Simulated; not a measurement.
# The stack of 1T-HfS2 under 1T-SnS2, upper layer turned by 180° between two gates, part 3 of 3

How does the stack of 1T-HfS2 under 1T-SnS2, upper layer turned by 180° take up charge from its gate?

Plane-wave DFT, PBE-D3(BJ), built-in PAW (the session's first sound run).

So far. Step 7 (Gated layer, added electrons -7×10¹³ per cm², start …): Against the uncharged case this takes -3.40 V.

## 8. Gated layer, added electrons -11×10¹³ per cm², start atoms

Contents of input.yaml:

```yaml
crystal:
  lattice:
    - [3.6384901913, 0.0, 0.0]
    - [-1.8192450956, 3.1510249371, 0.0]
    - [0.0, 0.0, 46.7821832573]
  atoms:
    - { symbol: S, position: [0.6666666667, 0.3333333333, 0.4061375224] }
    - { symbol: Hf, position: [0.0, 0.0, 0.4370492133] }
    - { symbol: S, position: [0.3333333333, 0.6666666667, 0.4678925644] }
    - { symbol: S, position: [0.6666666667, 0.3333333333, 0.530133399] }
    - { symbol: Sn, position: [0.3333333333, 0.6666666667, 0.5619770536] }
    - { symbol: S, position: [0.0, 0.0, 0.5938624776] }
  periodic: [true, true, false]
  symmetry: { detect: true }
total_charge: 0.126114
kpoints:
  mp_grid: { grid: [48, 48, 1] }
hamiltonian:
  xc: pbe
  dispersion: d3bj
scf:
  occupations: { method: fermi_dirac, width: 0.02585 }
  convergence: { dr2_threshold: 1.0e-10 }
output:
  forces: true
  eigenvalues: true
  write_potential: true
  write_density: true
  volumetric_format: npy
external_charges:
  - { charge: 0, barrier: 10, axis: 3, height: 31.282, sigma: 0.25 }
  - { charge: -0.063057, axis: 3, height: 32.782, sigma: 0.5 }
  - { charge: 0, barrier: 10, axis: 3, height: 15.5, sigma: 0.25 }
  - { charge: -0.063057, axis: 3, height: 14.0, sigma: 0.5 }
```

Launch:

```sh
dft run input.yaml --threads 4 --pin off --max-ram 12288MiB --backend cpu --events-out ev --progress --plain --runs-dir out
```

Numbers of over 12 decimals in the logs are rounded to 6 here.

The program printed:

```text
[...]
Crystal: 6 atoms, lattice volume = 536.356 Å³
Basis set: ecut = 420 eV, 10297 PW (Γ), exchange–correlation on 50×50×640 points (8 copies of the dense FFT grid, shifted against one another)
Bands: 39, of which v1, the nominal top of the filled ones, is band 32 counted from 1 (31 counted from 0)
Symmetry: 6 space group operations
[...]
k-points: 217 of 2304 (time reversal used)
[...]
k-point 0: bands = [... 28 lower, -10.7931, -10.7931, -10.5722, -10.5722, -8.4831, -8.4831, -8.1030, -7.6044, ... 3 higher]
  k-point 1: bands = [... 28 lower, -10.8123, -10.7873, -10.6077, -10.5856, -8.4770, -8.4657, -8.0838, -7.5921, ... 3 higher]
  k-point 2: bands = [... 28 lower, -10.8547, -10.7742, -10.7069, -10.6232, -8.4635, -8.4150, -8.0301, -7.5560, ... 3 higher]
  k-point 216: bands = [... 28 lower, -12.3427, -12.3066, -11.4491, -11.3519, -8.0418, -7.7577, -6.8923, -6.8811, ... 3 higher]
[key lines of the parts left out:]
SCF converged after 17 iterations
Free energy (F): -25360.215673 eV
Fermi energy:    -10.684590 eV
```

The job ended after 4.7 min (4 threads of Arm Neoverse V1, shared host; peak memory 3.1 GiB; 19 min of CPU time).

Running mean over a fixed 2.8 Å (it still follows the layers) of the planar mean; beyond a gate it holds the 10 eV model barrier. Electron's electrostatic potential energy less the Fermi level against z:

z (Å), electron's electrostatic potential energy less the Fermi level (eV) and a bar from the least value:
```
        4       20.6 ##############################
        5       20.6 ##############################
        6       20.6 ##############################
        7       20.6 ##############################
        8       20.6 ##############################
        9       20.6 ##############################
       10       20.6 ##############################
       11       20.6 ##############################
       12       20.6 ##############################
       13       20.5 ##############################
       14       20.0 #############################
       15       16.3 #########################
       16       11.8 ####################
       17        7.2 ###############
       18        2.7 ##########
       19       -2.6 ####
       20       -6.7 
       21       -6.6 
       22       -2.3 #####
       23        1.4 #########
       24        1.0 ########
       25       -1.8 #####
       26       -3.6 ###
       27       -3.1 ####
       28       -0.4 #######
       29        3.9 ############
       30        8.3 ################
       31       13.0 #####################
       32       17.5 ##########################
       33       20.4 ##############################
       34       20.7 ##############################
       35       20.8 ##############################
       36       20.8 ##############################
       37       20.8 ##############################
       38       20.8 ##############################
       39       20.8 ##############################
       40       20.8 ##############################
       41       20.8 ##############################
       42       20.8 ##############################
       43       20.8 ##############################
```

Against the uncharged case this takes -4.90 V.

## 9. Gated layer, added electrons 2×10¹³ per cm²

input.yaml, the sections that differ from step 8:

```yaml
total_charge: -0.02293
kpoints:
  mp_grid: { grid: [48, 48, 1] }
  band_path:
    path: [[0, 0, 0], [0.5, 0, 0], [0.33333333, 0.33333333, 0], [0, 0, 0]]
    npoints: 16
output:
  forces: true
  eigenvalues: true
  dos: { projected: true, e_range: [-3, 3], de: 0.01 }
  write_potential: true
  write_density: true
  volumetric_format: npy
  elf: true
external_charges:
  - { charge: 0, barrier: 10, axis: 3, height: 31.282, sigma: 0.25 }
  - { charge: 0.011465, axis: 3, height: 32.782, sigma: 0.5 }
  - { charge: 0, barrier: 10, axis: 3, height: 15.5, sigma: 0.25 }
  - { charge: 0.011465, axis: 3, height: 14.0, sigma: 0.5 }
# crystal, hamiltonian, scf: as in step 8
```

The program printed:

```text
[...]
Crystal: 6 atoms, lattice volume = 536.356 Å³
Basis set: ecut = 420 eV, 10297 PW (Γ), exchange–correlation on 50×50×640 points (8 copies of the dense FFT grid, shifted against one another)
Bands: 39, of which v1, the nominal top of the filled ones, is band 32 counted from 1 (31 counted from 0)
Symmetry: 6 space group operations
[...]
k-points: 217 of 2304 (time reversal used)
[...]
--- Band table (eV; the first three rows and the last of 217) ---
  k-point 0: bands = [... 28 lower, -6.0562, -6.0562, -5.6701, -5.6701, -3.5832, -3.5832, -3.3902, -2.7567, ... 3 higher]
  k-point 1: bands = [... 28 lower, -6.0721, -6.0493, -5.7065, -5.6839, -3.5773, -3.5657, -3.3698, -2.7450, ... 3 higher]
  k-point 2: bands = [... 28 lower, -6.0894, -6.0328, -5.8097, -5.7235, -3.5644, -3.5150, -3.3126, -2.7100, ... 3 higher]
  k-point 216: bands = [... 28 lower, -7.5164, -7.4698, -6.6960, -6.6810, -3.3204, -2.8666, -2.0181, -1.9969, ... 3 higher]
[key lines of the parts left out:]
SCF converged after 14 iterations
Free energy (F): -25361.392093 eV
Fermi energy:    -4.402083 eV
```

Run time: 4.9 min. Hardware: 4 threads; peak memory 3.1 GiB.

The density of states has structure finer than the step of the table below, so its rows give means over 0.2 eV, whole bins alone (the curve runs from -3 to 1.99 eV). Peaks (eV: height): -2.70: 8.02, -2.59: 9.52, -2.35: 10.4, -2.31: 9.32, -2.25: 8.95, -2.07: 9.06, -1.99: 11.2.

The density of states by energy, zero at the Fermi level; means over each step:

```csv
energy (eV),density of states (states/eV a cell)
-2.8,3.73
-2.6,5.92
-2.4,7.81
-2.2,5.63
-2.0,7.12
-1.8,5.76
-1.6,4.21
-1.4,0.737
-1.2,0.0370
-1.0,0
-0.8,0
-0.6,0
-0.4,0
-0.2,0
0.0,0.720
0.2,1.82
0.4,2.03
0.6,2.34
0.8,3.34
1.0,4.37
1.2,3.11
1.4,3.17
1.6,1.54
1.8,1.39
```

Against the uncharged case this takes +1.38 V.

## 10. Gated layer, added electrons 6×10¹³ per cm²

Changes to input.yaml since step 9:

```diff
@@ -14,3 +14,3 @@
   symmetry: { detect: true }
-total_charge: -0.02293
+total_charge: -0.06879
 kpoints:
@@ -36,4 +36,4 @@
   - { charge: 0, barrier: 10, axis: 3, height: 31.282, sigma: 0.25 }
-  - { charge: 0.011465, axis: 3, height: 32.782, sigma: 0.5 }
+  - { charge: 0.034395, axis: 3, height: 32.782, sigma: 0.5 }
   - { charge: 0, barrier: 10, axis: 3, height: 15.5, sigma: 0.25 }
-  - { charge: 0.011465, axis: 3, height: 14.0, sigma: 0.5 }
+  - { charge: 0.034395, axis: 3, height: 14.0, sigma: 0.5 }
```

The program printed:

```text
[...]
Crystal: 6 atoms, lattice volume = 536.356 Å³
Basis set: ecut = 420 eV, 10297 PW (Γ), exchange–correlation on 50×50×640 points (8 copies of the dense FFT grid, shifted against one another)
Bands: 39, of which v1, the nominal top of the filled ones, is band 32 counted from 1 (31 counted from 0)
Symmetry: 6 space group operations
[...]
k-points: 217 of 2304 (time reversal used)
[...]
--- Band table (eV; the first three rows and the last of 217) ---
  k-point 0: bands = [... 28 lower, -4.5958, -4.5958, -4.2144, -4.2144, -2.1140, -2.1140, -1.9488, -1.3010, ... 3 higher]
  k-point 1: bands = [... 28 lower, -4.6119, -4.5889, -4.2508, -4.2282, -2.1083, -2.0966, -1.9280, -1.2893, ... 3 higher]
  k-point 2: bands = [... 28 lower, -4.6377, -4.5725, -4.3540, -4.2675, -2.0959, -2.0461, -1.8699, -1.2547, ... 3 higher]
  k-point 216: bands = [... 28 lower, -6.0721, -6.0193, -5.2439, -5.2372, -1.8682, -1.3998, -0.5602, -0.5342, ... 3 higher]
[key lines of the parts left out:]
SCF converged after 17 iterations
Free energy (F): -25361.564049 eV
Fermi energy:    -2.899854 eV
```

Run time: 4.7 min. Hardware: 4 threads; peak memory 3.1 GiB.

Against the uncharged case this takes +2.88 V.

## 11. The series together

This step: plane-wave DFT, PBE-D3(BJ), built-in PAW; charging by gates.

The potential behind each gate is read from every run and counted from the uncharged case.

Voltage on the gate against the layer's Fermi level, from the uncharged case, mean of the two gates. Table of gate voltage by added electrons:

```
added electrons (10¹³ per cm²)  gate voltage (V)
                        -11.00             -4.90
                         -7.00             -3.40
                         -4.00             -2.26
                         -2.00             -1.48
                         -1.00             -1.05
                          0.00                 0
                          2.00              1.38
                          6.00              2.88
```

Charge step over voltage step between neighbouring densities. Total capacitance against added electrons:

| added electrons (10¹³ per cm²) | total capacitance (µF/cm²) |
| --- | --- |
| -9.00 | 4.25 |
| -5.50 | 4.23 |
| -3.00 | 4.10 |
| -1.50 | 3.73 |
| -0.50 | 1.53 |
| 1.00 | 2.32 |
| 4.00 | 4.27 |

By hand: 10¹³ electrons per cm² are 0.001 e/Å², which by Gauss's law end a field of 0.181 V/Å. At 11×10¹³ holes per cm², shared by two gates, the field towards a gate is 0.995 V/Å, which over the 5 Å from the outer atoms would drop 4.98 V; the run needs 4.90 V.

## 12. A changed input: magnetization = {"spin_polarized": true}

This step: plane-wave DFT, PBE-D3(BJ), built-in PAW, but for the change named below.

A run with a changed input: it repeats the earlier run at -1 × 10¹³ added electrons per cm² with magnetization to spin_polarized: true.

input.yaml, the sections that differ from step 10:

```yaml
total_charge: 0.011464
kpoints:
  mp_grid: { grid: [48, 48, 1] }
output:
  forces: true
  eigenvalues: true
  write_potential: true
  write_density: true
  volumetric_format: npy
external_charges:
  - { charge: 0, barrier: 10, axis: 3, height: 31.282, sigma: 0.25 }
  - { charge: -0.005732, axis: 3, height: 32.782, sigma: 0.5 }
  - { charge: 0, barrier: 10, axis: 3, height: 15.5, sigma: 0.25 }
  - { charge: -0.005732, axis: 3, height: 14.0, sigma: 0.5 }
magnetization:
  spin_polarized: true
# crystal, hamiltonian, scf: as in step 10
```

The program printed:

```text
[...]
Crystal: 6 atoms, lattice volume = 536.356 Å³
Basis set: ecut = 420 eV, 10297 PW (Γ), exchange–correlation on 50×50×640 points (8 copies of the dense FFT grid, shifted against one another)
Bands: 39, of which v1, the nominal top of the filled ones, is band 32 counted from 1 (31 counted from 0)
Symmetry: 6 space group operations
[...]
k-points: 217 of 2304 (time reversal used)
[...]
SCF iter   1: F=—  HF=-25362.608005 eV  |F-HF|=—  |Δ(HF+E_count)|=         —  Δρ=1.21e-2 (↑1.21e-2 ↓1.21e-2)  dr2=4.85e0  dr2_m=0.00e0  M=0.000 μB ∫|m|=0.000 μB  β_m=0.30  ethr=3.10e-3  ⟨swp⟩=18.3  Hψ=71179  notcnv=0
[...]
spin=Collinear: Resta preconditioning applied to the charge; magnetization (m = ρ↑ − ρ↓) channel mixes plain (no charge-response kernel on spin).
SCF iter   2: F=—  HF=-25361.429749 eV  |F-HF|=—  |Δ(HF+E_count)|=    1.18e0  Δρ=6.71e-3 (↑6.71e-3 ↓6.71e-3)  dr2=1.09e0  dr2_m=0.00e0  M=0.000 μB ∫|m|=0.000 μB  β_m=0.42  ethr=3.10e-3  ⟨swp⟩=4.4  Hψ=18130  notcnv=0  defer=598
[...]
SCF iter  17: F=-25361.206076 eV  HF=-25361.206076 eV  |F-HF|=1.78e-10  |Δ(HF+E_count)|=  4.51e-10  Δρ=5.03e-8 (↑5.03e-8 ↓5.03e-8)  dr2=7.16e-11  dr2_m=0.00e0  M=0.000 μB ∫|m|=0.000 μB  ethr=1.00e-12  ⟨swp⟩=26.1  Hψ=82980  notcnv=0
SCF 1 converged in 17 iterations: F = -25361.206076 eV  dr2 = 7.16e-11
[...]
the search or the solves at the SCF's close seem to have found levels that the self-consistency loop had missed (the run counts 2). By its estimate they hold under 1e-12 electrons; where the run keeps them, the occupations were computed again with them
[...]
SCF converged after 17 iterations
Magnetization: 0.0000 μB (31.9943 up, 31.9943 down)
Absolute magnetization: 0.0000 μB (∫|ρ↑−ρ↓|)
[...]
Per-site moments (μB) at R_I (Å): [(0.0, 1.052006), (0.0, 1.051259), (0.0, 1.051259), (0.0, 1.062307), (0.0, 1.062307), (0.0, 1.062774)]
Free energy (F): -25361.206076 eV
[...]
Internal energy: -25361.205499 eV  (E = F + TS)
E sigma→0 (E₀):  -25361.205788 eV
Entropy (-TS):   -0.000577 eV (-0.096 meV/atom)
Fermi energy:    -6.829969 eV
[...]
--- Forces (eV/Å), atoms and charges each counted from 1 ---
  atom   1  S      0.00000000     0.00000000     0.00258128
  atom   2  Hf     0.00000000    -0.00000000    -0.00210028
  atom   3  S      0.00000000    -0.00000000     0.00541626
  atom   4  S      0.00000000     0.00000000    -0.01691358
  atom   5  Sn     0.00000000    -0.00000000     0.02877666
  atom   6  S      0.00000000    -0.00000000    -0.01821123
  external charge   1     0.00000000     0.00000000     0.00412359
  external charge   2     0.00000000     0.00000000    -0.00025938
  external charge   3     0.00000000     0.00000000    -0.00367193
  external charge   4     0.00000000     0.00000000     0.00025937
  max |Σ_I F_I| component, the external charges' with the atoms': 7.66e-7 eV/Å
--- Band table (eV; the first three rows and the last of 434) ---
  k-point 0 ↑: bands = [... 28 lower, -7.1290, -7.1290, -6.8039, -6.8039, -4.7214, -4.7214, -4.4592, -3.8786, ... 3 higher]
  k-point 1 ↑: bands = [... 28 lower, -7.1462, -7.1223, -6.8402, -6.8177, -4.7154, -4.7039, -4.4391, -3.8666, ... 3 higher]
  k-point 2 ↑: bands = [... 28 lower, -7.1757, -7.1064, -6.9426, -6.8569, -4.7022, -4.6532, -4.3829, -3.8312, ... 3 higher]
  k-point 216 ↓: bands = [... 28 lower, -8.6236, -8.5967, -7.7733, -7.7390, -4.3909, -4.0024, -3.1484, -3.1287, ... 3 higher]
```

It took 5.7 min on 4 threads; peak memory 5.2 GiB.

Numbers from this step:

```
energy at zero smearing                                                             : -25361.2058 eV
potential beyond the upper barrier and gate, less the barrier, from the Fermi level : 6.869 eV
```

| quantity | this run | earlier run | difference |
| --- | --- | --- | --- |
| potential beyond the upper barrier and gate, less the barrier, from the Fermi level (eV) | 6.869 | 6.869 | 0 |

Nothing in the table moves by 0.01 in its unit. The run took 17 SCF cycles against 16.

## 13. Varying the input

This step: plane-wave DFT, PBE-D3(BJ), built-in PAW.

An input spoilt on purpose, to show how the run answers: it repeats the earlier run at -1 × 10¹³ added electrons per cm² with crystal.atoms[0].spin to 2.0, and scf.max_iter set to 50.

Changes to input.yaml since step 12:

```diff
@@ -6,3 +6,3 @@
   atoms:
-    - { symbol: S, position: [0.6666666667, 0.3333333333, 0.4061375224] }
+    - { symbol: S, position: [0.6666666667, 0.3333333333, 0.4061375224], spin: 2.0 }
     - { symbol: Hf, position: [0.0, 0.0, 0.4370492133] }
@@ -23,2 +23,3 @@
   convergence: { dr2_threshold: 1.0e-10 }
+  max_iter: 50
 output:
@@ -34,3 +35 @@
   - { charge: -0.005732, axis: 3, height: 14.0, sigma: 0.5 }
-magnetization:
-  spin_polarized: true
```

The program printed:

```text
Error: inconsistent input (magnetization.spin_polarized): false but per-atom `spin:`, `per_species`, `initial_magnetization`, `magnetic_field`, or `spin_locking` is set
```

It took 0.02 s on 4 threads; peak memory 0.033 GiB.

The input was rejected at the start.

The program's message: “Error: inconsistent input (magnetization.spin_polarized): false but per-atom `spin:`, `per_species`, `initial_magnetization`, `magnetic_field`, or `spin_locking` is set”

The fault put into the input: a moment without spin polarisation.

## 14. Results

```yaml
gap_with_uncharged_gates: 1.24 eV
gate_voltage_at_11x1e13_holes_per_cm2: -4.90 V
gate_voltage_at_6x1e13_electrons_per_cm2: +2.88 V
total_capacitance_near_9x1e13_holes_per_cm2: 4.25 µF/cm²
```

What this shows: Putting 11×10¹³ holes per cm² on the layer takes -4.90 V on the gates; how far the Fermi level moves against the bands is taken for single layers without spin and with an even electron count alone. Between the first holes and the first electrons the voltage runs over 2.43 V: the drop across the plates for that charge, plus the way of the Fermi level through the region of the 1.24 eV gap. The zero of the voltage lies where the smearing puts the uncharged Fermi level. Plates 5 Å apart on both sides would give 3.54 µF/cm² in vacuum; the computed total runs from 1.5 to 4.27 µF/cm². A value over that of the plates means that the screening charge has its centre outside the outer atoms; a low density of states works the other way. Few carriers sample few k-points, so the slopes at the lowest densities depend on the mesh and on the temperature. The gates are charged sheets behind model barriers, not atoms. Spin-orbit coupling is left out, which matters for the bands of elements this heavy.

[Logs are printed without paths, hosts, clocks, repeated set-up lines and the standing remarks that a program may print on its own settings, such as how far it seeks lower states.]

[Hosts, paths, dates, database ids (printed as entryN), source tags and the programs' standing remarks are cut or masked in the printed files.]

[Maps of the electrostatic potential energy from the program leave out the sawtooth potential of an applied field or a dipole correction, so their vacuum need not be flat; planar profiles and work functions include it.]

[The density of states shown here was stored with 400 of the rows of the run's finer table, so its peaks can read low, often by over a quarter, or be missed, and its means over a window can be off by a tenth or more.]
